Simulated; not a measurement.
**B on Nb(110): change of the work function**

Aim: the work function of Nb(110) at several coverages of B (longbridge site), and the dipole that each adsorbate carries.

Method: plane-wave DFT, PBE, built-in PAW, in the first sound run; inputs show where later runs differ.

### 1. Starting point

The cell holds 4 atoms: 4 Nb. Cell: a = 2.858 Å, b = 2.858 Å, c = 25.000 Å, α = 90.0°, β = 90.0°, γ = 70.5°. Vacuum lies along c.

### 2. The clean slab

The bare slab comes first, as the zero from which every change is counted. The two lowest layers are held at bulk places and the upper ones relax. The dipole correction removes the false field that a one-sided slab makes across the periodic vacuum, so each face gets a flat vacuum level of its own.

input.yaml

```yaml
crystal:
  lattice:
    - [2.3334523779, -1.65, 0.0]
    - [2.3334523779, 1.65, 0.0]
    - [0.0, 0.0, 25.0003571337]
  atoms:
    - { symbol: Nb, position: [0.0, 0.0, 0.3599948573] }
    - { symbol: Nb, position: [0.5, 0.5, 0.4533316191] }
    - { symbol: Nb, position: [0.0, 0.0, 0.5466683809] }
    - { symbol: Nb, position: [0.5, 0.5, 0.6400051427] }
kpoints:
  mp_grid: { grid: [11, 11, 1] }
hamiltonian:
  xc: pbe
scf:
  occupations: { method: fermi_dirac, width: 0.1 }
  convergence: { dr2_threshold: 1.0e-08 }
efield:
  axis: 3
  dipole_correction: true
  ramp_position: 0.97
  ramp_width: 0.06
relax:
  f_tol: 0.02
  max_steps: 60
  constraints: [{ sites: [0, 1] }]
output:
  write_potential: true
  write_density: true
  volumetric_format: npy
```

Launch:

```bash
$ dft run input.yaml --threads 4 --pin off --max-ram 6144MiB --backend cpu --events-out ev --progress --plain --runs-dir out
```

Numbers of over 12 decimals in the logs are rounded to 6 here.

Output:

```text
Engine: dft, x86_64-unknown-linux-gnu
Pseudopotentials: kind: paw
Pseudopotential: Nb, paw, valence charge 13, recommended cutoff 420 eV (normal), Nb.paw
Functional definition: PBE
  parameter kappa = 0.804
  parameter beta = 0.066725
  exchange = pbe_x(kappa = kappa, mu = beta*pi^2/3)
  correlation = pbe_c(beta = beta)
Crystal: 4 atoms, lattice volume = 192.513 Å³
Basis set: ecut = 420 eV, 3769 PW (Γ), exchange–correlation on 40×40×360 points (8 copies of the dense FFT grid, shifted against one another)
Bands: 32, of which v1, the nominal top of the filled ones, is band 26 counted from 1 (25 counted from 0)
Symmetry: 4 space group operations
k-points: 36 of 121
Non-local potential: Nb, projectors of the file, l = 0: 3, l = 1: 2, l = 2: 2, l = 3: 1
PAW form: soft (Blöchl's): semilocal exchange-correlation on the pseudo side does not see the compensation charge
PAW one-centre angular grid: Nb, 590 points (default); XC on 64 Gauss nodes
Initial density: superposition of atomic densities (neutral atoms: chi_scale 0, normalization atom), corrected by the library's trained network
Initial wavefunctions: pseudopotential atomic-orbital guess
Functional: x = pbe(κ = 0.804, μ = 0.219515), c = pbe(β = 0.066725)
SCF iter   1: F=—  HF=-18207.305123 eV  |F-HF|=—  |Δ(HF+E_count)|=         —  Δρ=9.53e-3  dr2=3.20e0  ethr=1.77e-3  p=0.000 e·Å  D=1.20e-13 V/Å  ΔV_dip=-0.00 eV  dr2_dipole=2.46e-7  V_vac-E_F(+/−)=4.88/4.88 eV  ⟨swp⟩=7.8  Hψ=5511  notcnv=0
efield: sawtooth ramp at fractional position 0.9700 (set: `efield.ramp_position`, or a place that a band, a saddle search or an elastic batch's reference lends), width 0.0600; the density the first Hamiltonian is built on has a dipole p = 0.000 e·Å; the dipole correction subtracts the counter field D = 1.20e-13 V/Å, which shifts the + side's vacuum level by -0.00 eV against the − side's; the planar-averaged density in the ramp window peaks in size at 3.8e-6 e/Å³
preconditioner: auto → LDOS  [metal: Δε(μ)=0.027 eV  Ē_g=3.353 eV  σ=0.100 eV  W_gap=0.07  n_scr=16 (ndim 8)  ℏωp=12.0 eV  f_vac=0.550  D(μ)=5.55/eV (n_scr^D=18)  β→1.0]
SCF iter   2: F=—  HF=-18207.205435 eV  |F-HF|=—  |Δ(HF+E_count)|=   9.97e-2  Δρ=2.37e-3  dr2=4.31e-2  ethr=1.77e-3  p=0.000 e·Å  D=4.34e-5 V/Å  ΔV_dip=-0.00 eV  dr2_dipole=4.29e-7  V_vac-E_F(+/−)=4.52/4.53 eV  ⟨swp⟩=1.9  Hψ=1509  notcnv=0
SCF iter   3: F=—  HF=-18207.205953 eV  |F-HF|=—  |Δ(HF+E_count)|=   5.18e-4  Δρ=7.17e-4  dr2=6.64e-3  ethr=8.29e-5  p=0.000 e·Å  D=6.08e-6 V/Å  ΔV_dip=-0.00 eV  dr2_dipole=3.42e-9  V_vac-E_F(+/−)=4.55/4.55 eV  ⟨swp⟩=2.5  Hψ=1665  notcnv=0
SCF iter   4: F=—  HF=-18207.205758 eV  |F-HF|=—  |Δ(HF+E_count)|=   1.96e-4  Δρ=1.83e-4  dr2=1.15e-4  ethr=1.28e-5  p=0.000 e·Å  D=4.83e-6 V/Å  ΔV_dip=-0.00 eV  dr2_dipole=6.56e-11  V_vac-E_F(+/−)=4.53/4.53 eV  ⟨swp⟩=2.1  Hψ=1514  notcnv=0
SCF iter   5: F=—  HF=-18207.205760 eV  |F-HF|=—  |Δ(HF+E_count)|=   2.12e-6  Δρ=4.39e-5  dr2=4.87e-6  ethr=2.20e-7  p=0.000 e·Å  D=1.77e-6 V/Å  ΔV_dip=-0.00 eV  dr2_dipole=1.41e-10  V_vac-E_F(+/−)=4.53/4.53 eV  ⟨swp⟩=2.9  Hψ=2026  notcnv=0
SCF iter   6: F=—  HF=-18207.205616 eV  |F-HF|=—  |Δ(HF+E_count)|=   1.44e-4  Δρ=1.62e-5  dr2=5.65e-7  ethr=9.37e-9  p=0.000 e·Å  D=9.61e-7 V/Å  ΔV_dip=-0.00 eV  dr2_dipole=1.33e-13  V_vac-E_F(+/−)=4.53/4.53 eV  ⟨swp⟩=2.6  Hψ=2134  notcnv=0
SCF iter   7: F=—  HF=-18207.205616 eV  |F-HF|=—  |Δ(HF+E_count)|=   3.90e-7  Δρ=5.69e-6  dr2=1.97e-7  ethr=1.09e-9  p=0.000 e·Å  D=3.12e-7 V/Å  ΔV_dip=-0.00 eV  dr2_dipole=5.25e-12  V_vac-E_F(+/−)=4.53/4.53 eV  ⟨swp⟩=2.5  Hψ=2112  notcnv=0
SCF iter   8: F=-18207.205616 eV  HF=-18207.205616 eV  |F-HF|=1.47e-8  |Δ(HF+E_count)|=   3.00e-8  Δρ=1.50e-6  dr2=6.77e-9  ethr=1.92e-11  p=0.000 e·Å  D=1.63e-7 V/Å  ΔV_dip=-0.00 eV  dr2_dipole=3.98e-13  V_vac-E_F(+/−)=4.53/4.53 eV  ⟨swp⟩=8.8  Hψ=9051  notcnv=0
SCF 1 converged in 8 iterations: F = -18207.205616 eV  dr2 = 6.77e-9
  greatest PAW one-centre occupation: 0.998 electrons in one spin orbital (limit 2), on the Nb atom at site 2 (counted from 0), in its partial waves of l = 0
relax step   1: F+E_penalty+E_count = -18207.20561635 eV  Δ(F+E_penalty+E_count) = +0.000e0 eV  max|allowed force component| = 4.320e-1 eV/Å  Δτ_max = 0.0000 Å  (8 SCF iters, accepted)
Initial density: handed on by an earlier stage of this run
Initial wavefunctions: those handed on with the density
iter 1 solved again at ethr=1.01e-3 eV; its pass at ethr=3.10e-3 eV (dr2=5.26e-1 eV) is discarded
SCF iter   1: F=—  HF=-18207.243012 eV  |F-HF|=—  |Δ(HF+E_count)|=         —  Δρ=7.87e-3  dr2=6.10e-1  ethr=1.01e-3  p=0.000 e·Å  D=4.72e-7 V/Å  ΔV_dip=-0.00 eV  dr2_dipole=3.47e-2  V_vac-E_F(+/−)=4.55/4.55 eV  ⟨swp⟩=1.3  Hψ=4218  notcnv=0
efield: sawtooth ramp at fractional position 0.9700 (set: `efield.ramp_position`, or a place that a band, a saddle search or an elastic batch's reference lends), width 0.0600; the density the first Hamiltonian is built on has a dipole p = 0.000 e·Å; the dipole correction subtracts the counter field D = 4.72e-7 V/Å, which shifts the + side's vacuum level by -0.00 eV against the − side's; the planar-averaged density in the ramp window peaks in size at 1.8e-6 e/Å³
preconditioner: auto → LDOS  [metal: Δε(μ)=0.025 eV  Ē_g=3.380 eV  σ=0.100 eV  W_gap=0.06  n_scr=16 (ndim 8)  ℏωp=12.0 eV  f_vac=0.554  D(μ)=5.05/eV (n_scr^D=16)  β→1.0]
SCF iter   2: F=—  HF=-18207.211276 eV  |F-HF|=—  |Δ(HF+E_count)|=   3.17e-2  Δρ=3.77e-3  dr2=9.41e-2  ethr=1.01e-3  p=0.009 e·Å  D=8.23e-3 V/Å  ΔV_dip=-0.21 eV  dr2_dipole=4.48e-3  V_vac-E_F(+/−)=4.33/4.54 eV  ⟨swp⟩=2.9  Hψ=1780  notcnv=0
SCF iter   3: F=—  HF=-18207.203974 eV  |F-HF|=—  |Δ(HF+E_count)|=   7.30e-3  Δρ=1.72e-3  dr2=2.63e-2  ethr=1.81e-4  p=0.003 e·Å  D=3.26e-3 V/Å  ΔV_dip=-0.08 eV  dr2_dipole=1.81e-6  V_vac-E_F(+/−)=4.46/4.54 eV  ⟨swp⟩=3.1  Hψ=2260  notcnv=0
SCF iter   4: F=—  HF=-18207.200350 eV  |F-HF|=—  |Δ(HF+E_count)|=   3.62e-3  Δρ=4.64e-4  dr2=2.02e-3  ethr=5.06e-5  p=0.004 e·Å  D=4.06e-3 V/Å  ΔV_dip=-0.10 eV  dr2_dipole=2.57e-5  V_vac-E_F(+/−)=4.44/4.54 eV  ⟨swp⟩=2.1  Hψ=1587  notcnv=0
SCF iter   5: F=—  HF=-18207.200203 eV  |F-HF|=—  |Δ(HF+E_count)|=   1.47e-4  Δρ=9.45e-5  dr2=5.42e-5  ethr=3.88e-6  p=0.005 e·Å  D=4.40e-3 V/Å  ΔV_dip=-0.11 eV  dr2_dipole=9.87e-7  V_vac-E_F(+/−)=4.43/4.54 eV  ⟨swp⟩=2.1  Hψ=1535  notcnv=0
SCF iter   6: F=—  HF=-18207.200210 eV  |F-HF|=—  |Δ(HF+E_count)|=   7.12e-6  Δρ=2.58e-5  dr2=4.52e-6  ethr=1.04e-7  p=0.005 e·Å  D=4.34e-3 V/Å  ΔV_dip=-0.11 eV  dr2_dipole=1.53e-6  V_vac-E_F(+/−)=4.43/4.53 eV  ⟨swp⟩=2.5  Hψ=1805  notcnv=0
[...]
SCF iter   2: F=—  HF=-18207.226470 eV  |F-HF|=—  |Δ(HF+E_count)|=   1.03e-2  Δρ=1.83e-3  dr2=2.03e-2  ethr=3.38e-4  p=-0.000 e·Å  D=-1.77e-4 V/Å  ΔV_dip=0.00 eV  dr2_dipole=3.52e-3  V_vac-E_F(+/−)=4.53/4.53 eV  ⟨swp⟩=2.1  Hψ=1701  notcnv=0
SCF iter   3: F=—  HF=-18207.225715 eV  |F-HF|=—  |Δ(HF+E_count)|=   7.55e-4  Δρ=9.16e-4  dr2=7.50e-3  ethr=3.91e-5  p=0.003 e·Å  D=2.41e-3 V/Å  ΔV_dip=-0.06 eV  dr2_dipole=6.14e-5  V_vac-E_F(+/−)=4.47/4.53 eV  ⟨swp⟩=3.2  Hψ=2217  notcnv=0
SCF iter   4: F=—  HF=-18207.224714 eV  |F-HF|=—  |Δ(HF+E_count)|=   1.00e-3  Δρ=3.13e-4  dr2=8.81e-4  ethr=1.44e-5  p=0.002 e·Å  D=2.02e-3 V/Å  ΔV_dip=-0.05 eV  dr2_dipole=1.89e-5  V_vac-E_F(+/−)=4.48/4.53 eV  ⟨swp⟩=2.1  Hψ=1544  notcnv=0
SCF iter   5: F=—  HF=-18207.224608 eV  |F-HF|=—  |Δ(HF+E_count)|=   1.05e-4  Δρ=8.07e-5  dr2=5.57e-5  ethr=1.69e-6  p=0.002 e·Å  D=1.75e-3 V/Å  ΔV_dip=-0.04 eV  dr2_dipole=4.86e-7  V_vac-E_F(+/−)=4.49/4.53 eV  ⟨swp⟩=2.3  Hψ=1579  notcnv=0
SCF iter   6: F=—  HF=-18207.224605 eV  |F-HF|=—  |Δ(HF+E_count)|=   2.98e-6  Δρ=1.70e-5  dr2=2.18e-6  ethr=1.07e-7  p=0.002 e·Å  D=1.74e-3 V/Å  ΔV_dip=-0.04 eV  dr2_dipole=4.27e-7  V_vac-E_F(+/−)=4.49/4.53 eV  ⟨swp⟩=2.2  Hψ=1677  notcnv=0
SCF iter   7: F=—  HF=-18207.224457 eV  |F-HF|=—  |Δ(HF+E_count)|=   1.48e-4  Δρ=4.37e-6  dr2=4.12e-8  ethr=4.20e-9  p=0.002 e·Å  D=1.73e-3 V/Å  ΔV_dip=-0.04 eV  dr2_dipole=3.00e-10  V_vac-E_F(+/−)=4.49/4.53 eV  ⟨swp⟩=2.4  Hψ=1943  notcnv=0
SCF iter   8: F=-18207.224457 eV  HF=-18207.224457 eV  |F-HF|=9.62e-9  |Δ(HF+E_count)|=   5.98e-8  Δρ=1.29e-6  dr2=3.01e-9  ethr=1.92e-11  p=0.002 e·Å  D=1.73e-3 V/Å  ΔV_dip=-0.04 eV  dr2_dipole=7.38e-13  V_vac-E_F(+/−)=4.49/4.53 eV  ⟨swp⟩=10.1  Hψ=8471  notcnv=0
SCF 3 converged in 8 iterations: F = -18207.224457 eV  dr2 = 3.01e-9
relax step   3: F+E_penalty+E_count = -18207.22445713 eV  Δ(F+E_penalty+E_count) = -1.884e-2 eV  max|allowed force component| = 2.341e-2 eV/Å  Δτ_max = 0.0571 Å  (8 SCF iters, accepted)
SCF iter   1: F=—  HF=-18207.224863 eV  |F-HF|=—  |Δ(HF+E_count)|=         —  Δρ=6.46e-4  dr2=5.72e-3  ethr=7.82e-5  p=0.002 e·Å  D=1.73e-3 V/Å  ΔV_dip=-0.04 eV  dr2_dipole=5.83e-4  V_vac-E_F(+/−)=4.49/4.53 eV  ⟨swp⟩=1.8  Hψ=1867  notcnv=0
efield: sawtooth ramp at fractional position 0.9700 (set: `efield.ramp_position`, or a place that a band, a saddle search or an elastic batch's reference lends), width 0.0600; the density the first Hamiltonian is built on has a dipole p = 0.002 e·Å; the dipole correction subtracts the counter field D = 1.73e-3 V/Å, which shifts the + side's vacuum level by -0.04 eV against the − side's; the planar-averaged density in the ramp window peaks in size at 8.6e-7 e/Å³
preconditioner: auto → LDOS  [metal: Δε(μ)=0.006 eV  Ē_g=3.328 eV  σ=0.100 eV  W_gap=0.01  n_scr=16 (ndim 8)  ℏωp=12.0 eV  f_vac=0.551  D(μ)=5.25/eV (n_scr^D=16)  β→1.0]
SCF iter   2: F=—  HF=-18207.224660 eV  |F-HF|=—  |Δ(HF+E_count)|=   2.04e-4  Δρ=1.62e-4  dr2=1.58e-4  ethr=1.10e-5  p=0.002 e·Å  D=2.09e-3 V/Å  ΔV_dip=-0.05 eV  dr2_dipole=6.48e-6  V_vac-E_F(+/−)=4.48/4.53 eV  ⟨swp⟩=1.1  Hψ=1442  notcnv=0
SCF iter   3: F=—  HF=-18207.224664 eV  |F-HF|=—  |Δ(HF+E_count)|=   4.48e-6  Δρ=8.67e-5  dr2=6.36e-5  ethr=3.05e-7  p=0.002 e·Å  D=1.85e-3 V/Å  ΔV_dip=-0.05 eV  dr2_dipole=6.17e-6  V_vac-E_F(+/−)=4.49/4.53 eV  ⟨swp⟩=3.5  Hψ=2378  notcnv=0
SCF iter   4: F=—  HF=-18207.224660 eV  |F-HF|=—  |Δ(HF+E_count)|=   4.41e-6  Δρ=1.98e-5  dr2=1.95e-6  ethr=1.22e-7  p=0.002 e·Å  D=1.91e-3 V/Å  ΔV_dip=-0.05 eV  dr2_dipole=6.76e-8  V_vac-E_F(+/−)=4.48/4.53 eV  ⟨swp⟩=2.1  Hψ=1571  notcnv=0
SCF iter   5: F=—  HF=-18207.224507 eV  |F-HF|=—  |Δ(HF+E_count)|=   1.52e-4  Δρ=5.15e-6  dr2=1.68e-7  ethr=3.76e-9  p=0.002 e·Å  D=1.90e-3 V/Å  ΔV_dip=-0.05 eV  dr2_dipole=2.14e-8  V_vac-E_F(+/−)=4.48/4.53 eV  ⟨swp⟩=2.3  Hψ=1863  notcnv=0
SCF iter   6: F=—  HF=-18207.224508 eV  |F-HF|=—  |Δ(HF+E_count)|=   6.32e-8  Δρ=1.87e-6  dr2=1.28e-8  ethr=3.23e-10  p=0.002 e·Å  D=1.89e-3 V/Å  ΔV_dip=-0.05 eV  dr2_dipole=2.73e-11  V_vac-E_F(+/−)=4.48/4.53 eV  ⟨swp⟩=2.4  Hψ=1817  notcnv=0
SCF iter   7: F=-18207.224508 eV  HF=-18207.224508 eV  |F-HF|=1.75e-9  |Δ(HF+E_count)|=   1.13e-8  Δρ=6.46e-7  dr2=1.63e-9  ethr=1.92e-11  p=0.002 e·Å  D=1.89e-3 V/Å  ΔV_dip=-0.05 eV  dr2_dipole=2.62e-10  V_vac-E_F(+/−)=4.48/4.53 eV  ⟨swp⟩=9.9  Hψ=7945  notcnv=0
SCF 4 converged in 7 iterations: F = -18207.224508 eV  dr2 = 1.63e-9
relax step   4: F+E_penalty+E_count = -18207.22450756 eV  Δ(F+E_penalty+E_count) = -5.043e-5 eV  max|allowed force component| = 6.365e-3 eV/Å  Δτ_max = 0.0102 Å  (7 SCF iters, accepted)
NSCF: frozen V_eff on 36 k-points
the band table was solved once a step of the walk had ended and its energy, with any forces and stress, was formed, with the checks that follow a solve (5507 applications of the Hamiltonian). They found nothing against the state; the energy, forces and stress were not computed again (output.eigenvalues in the input reference)
WARN: The output density's exchange-correlation potential varies sharply where the density is thin. Do not read a vacuum level from v_tot or v_xc, or from such a field of the output density. On a cell that repeats whose density bears no net charge and no dipole along the vacuum's axis use v_es (v_loc + v_h of the components); under efield.dipole_correction with no amplitude use v_es + v_field, which holds any externa [...]
SCF converged after 7 iterations
Free energy (F): -18207.224508 eV
Harris-Foulkes:  -18207.224508 eV  (|F-HF|=1.75e-9)
Internal energy: -18207.049825 eV  (E = F + TS)
E sigma→0 (E₀):  -18207.137166 eV
Entropy (-TS):   -0.174683 eV (-43.671 meV/atom)
Fermi energy:    4.002784 eV
Dipole field:    D = 0.001865 V/Å  (p = 0.001984 e·Å, saw-weighted, corrected)
Work function:   Φ+ = 4.4851 eV   Φ− = 4.5317 eV
Levels:          The Fermi level and band energies are counted from a zero that moves with the ramp; work functions are not
--- Per-component energies (eV) ---
  E_band       = -991.022646
  E_kinetic    = 1575.243253
  E_local      = -56409.947792  (includes V_loc(G=0)·N_el)
  E_nonlocal   = 481.652767
  E_hartree    = 27320.614951
  E_xc         = -699.426023
  E_vxc        = -848.092032  (∫ρ·V_xc dr)
  E_paw        = -12294.015018  (= ΣΔE_a)
  E_vpaw       = -431.108752  (= ΣTr[D̂ρ^β])
  E_aug_tail   = 0.000027  (compensation charges beyond the density's cutoff)
  E_efield     = 0.000002  (sawtooth field / dipole correction)
  E_vefield    = 0.000924  (∫n·V_field dr)
  E_ewald      = 21818.828008
  E_smearing   = -0.174683  (= −TS)
  E_closure    = 0.000000  (closes the sum)
  Σ components = -18207.224508   (vs F -18207.224508, Δ=0.00e0)
--- Forces (eV/Å), atoms counted from 1 ---
  atom   1  Nb     0.00000000     0.00000000     0.37911251
  atom   2  Nb     0.00000000     0.00000000    -0.38987357
  atom   3  Nb     0.00000000     0.00000000     0.00439640
  atom   4  Nb     0.00000000     0.00000000     0.00636464
  max |Σ_I F_I| component: 2.35e-8 eV/Å
--- Band table (eV; the first three rows and the last of 36) ---
  k-point 0: bands = [... 22 lower, 3.4633, 3.5103, 3.6844, 4.0713, 4.1754, 4.6362, 4.6630, 5.7048, ... 2 higher]
  k-point 1: bands = [... 22 lower, 3.3794, 3.4679, 3.6416, 3.9903, 4.2794, 4.3705, 4.7471, 5.2229, ... 2 higher]
  k-point 2: bands = [... 22 lower, 3.1658, 3.3250, 3.5708, 3.6814, 3.8095, 4.3389, 4.9238, 5.1158, ... 2 higher]
  k-point 35: bands = [... 22 lower, 2.5917, 3.3361, 3.6353, 5.2136, 5.4972, 6.3287, 6.4209, 6.6436, ... 2 higher]
--- Relaxed structure (4 steps of the walk, 3 accepted, 0 SCFs on fresh bases) ---
  F+E_penalty+E_count = -18207.22450756 eV   max|allowed force component| = 6.365e-3 eV/Å
  atoms:
    - { symbol: Nb, position: [0.0, 0.0, 0.359995] }
    - { symbol: Nb, position: [0.5, 0.5, 0.4533316191] }
    - { symbol: Nb, position: [0.0, 0.0, 0.547843] }
    - { symbol: Nb, position: [0.5, 0.5, 0.637312] }
```

Elapsed: 24 s, on 4 threads of AMD EPYC 7R43, shared host; peak memory 0.58 GiB.

Relaxation path:

```csv
step,energy less that of the first step (eV),largest force component (eV/Å)
1,0.0000,0.4320
2,0.0056,0.6145
3,-0.0188,0.0234
4,-0.0189,0.0064
```

Relaxation step 2 was tried and not accepted.

The run keeps the 4 symmetry operations that it works with, so distortions that break them were not tested.

The atoms that moved most (Å):

```csv
atom,dx,dy,dz,length
Nb4,0.000,0.000,-0.067,0.067
Nb3,0.000,0.000,0.029,0.029
```

Final coordinates:

```xyz
4
Lattice="2.3335 -1.6500 0.0000 2.3335 1.6500 0.0000 0.0000 0.0000 25.0004" Properties=species:S:1:pos:R:3
Nb    0.0000    0.0000    9.0000
Nb    2.3335    0.0000   11.3335
Nb    0.0000    0.0000   13.6963
Nb    2.3335    0.0000   15.9330
```

Numbers from this step:

```
energy at zero smearing        : -18207.1372 eV
work function, upper face      : 4.485 eV
work function, lower face      : 4.532 eV
dipole along the normal        : 0.001984 e·Å
step between the vacuum levels : -0.04661 eV
```

Running mean over 2.333 Å of the planar mean; the ramp of the sawtooth is left out. The electron's electrostatic potential energy less the Fermi level by z:

| z (Å) | electron's electrostatic potential energy less the Fermi level (eV) |
| --- | --- |
| 3.5 | 4.53 |
| 4.0 | 4.53 |
| 4.5 | 4.53 |
| 5.0 | 4.51 |
| 5.5 | 4.47 |
| 6.0 | 4.34 |
| 6.5 | 3.95 |
| 7.0 | 2.79 |
| 7.5 | -0.516 |
| 8.0 | -5.86 |
| 8.5 | -9.85 |
| 9.0 | -11.0 |
| 9.5 | -11.0 |
| 10.0 | -10.9 |
| 10.5 | -10.9 |
| 11.0 | -10.9 |
| 11.5 | -10.9 |
| 12.0 | -10.8 |
| 12.5 | -10.6 |
| 13.0 | -10.7 |
| 13.5 | -10.9 |
| 14.0 | -11.2 |
| 14.5 | -11.8 |
| 15.0 | -11.9 |
| 15.5 | -11.5 |
| 16.0 | -11.1 |
| 16.5 | -9.53 |
| 17.0 | -5.17 |
| 17.5 | 0.0613 |
| 18.0 | 2.99 |
| 18.5 | 3.99 |
| 19.0 | 4.32 |
| 19.5 | 4.43 |
| 20.0 | 4.47 |
| 20.5 | 4.48 |
| 21.0 | 4.48 |
| 21.5 | 4.48 |

The relaxation took 4 steps and lowered the energy by 0.019 eV; the largest force on the free atoms ends at 0.0064 eV/Å.

The work function of the upper face is 4.49 eV.

[end of part 1 of 5]

[Logs are printed without paths, hosts, clocks, repeated set-up lines and the standing remarks that a program may print on its own settings, such as how far it seeks lower states.]

[Hosts, paths, dates, database ids (printed as entryN), source tags and the programs' standing remarks are cut or masked in the printed files.]

[Maps of the electrostatic potential energy from the program leave out the sawtooth potential of an applied field or a dipole correction, so their vacuum need not be flat; planar profiles and work functions include it.]
